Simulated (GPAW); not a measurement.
```
! title: 1T-HfSSe monolayer in an electric field
! method: GPAW, PAW setups; slab in vacuum (and 2 further levels or steps)
! program: GPAW 26.7.0
! settings of one run: mode pw, cutoff 400 eV, PBE, k mesh (9, 9), fermi-dirac smearing, smearing width 0.05 eV, nbands 160, dipole on, probe 4.8 Å, vac 7 Å
! cost: 10 runs, 11 min in all on 1 thread of Arm Neoverse V2, shared host (the runs of this entry)
! notes: The layer’s cell and atoms come from the relaxation; spin-orbit coupling and temperature are left out.
! work function, upper and lower face (Fermi level placed in the gap by the smearing): 5.405 and 5.426 eV
! ionisation energy from the upper face (highest filled level on the mesh): 5.81 eV
! electron affinity from the upper face (lowest empty Kohn-Sham level on the mesh): 4.94 eV
! dipole along the normal: 0.00134 e Å
! induced dipole per field: 0.326 e Å per V/Å
! out-of-plane polarisability per area, α/(ε0 A): 4.94 Å
CELL_PARAMETERS angstrom
3.71249 0.00000 0.00000
-1.85624 3.21510 0.00000
0.00000 0.00000 17.01980
ATOMIC_POSITIONS crystal
Se 0.66667 0.33333 0.41129
Hf 0.00000 0.00000 0.50692
S 0.33333 0.66667 0.58872
```

[Logs are printed without paths, hosts, clocks, repeated set-up lines and the standing remarks that a program may print on its own settings, such as how far it seeks lower states.]

[Hosts, paths, dates, database ids (printed as entryN), source tags and the programs' standing remarks are cut or masked in the printed files.]
